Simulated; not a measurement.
Entries from a set of simulations; values are calculated unless marked as measured.

```xyz
6
Lattice="-2.112 3.552 3.943 2.112 -3.552 3.943 2.112 3.552 -3.943" Properties=species:S:1:pos:R:3 pbc="T T T" subject="CdGa2, from a guessed structure to a relaxed one" method="DFT, PBEsol, plane-wave PAW, files of the set soft_1, scalar-relativistic, no spin, cell and ions relaxed at zero pressure; PAW set soft_1" program="unnamed code" settings="cutoff 420 eV, 7×7×7 k-mesh, Fermi-Dirac occupations, smearing width 0.05 eV, PAW set soft 1" cost="1 run, 52 s in all on 4 threads of Intel Xeon 6975P-C (Granite Rapids), shared host (the runs of this entry)" space_group_relaxed="Imma" conventional_cell="a = 4.224, b = 7.104, c = 7.885 Å; α = 90.0°, β = 90.0°, γ = 90.0°" volume_per_atom="19.72 Å³ (guess 17.25)"
Cd    2.112    1.776    3.273
Cd    0.000    1.776    0.669
Ga    2.112    3.131   -1.210
Ga    0.000    3.973    2.733
Ga    0.000    0.421    5.152
Ga    2.112   -0.421    1.210
```

[Logs are printed without paths, hosts, clocks, repeated set-up lines and the standing remarks that a program may print on its own settings, such as how far it seeks lower states.]

[Hosts, paths, dates, database ids (printed as entryN), source tags and the programs' standing remarks are cut or masked in the printed files.]
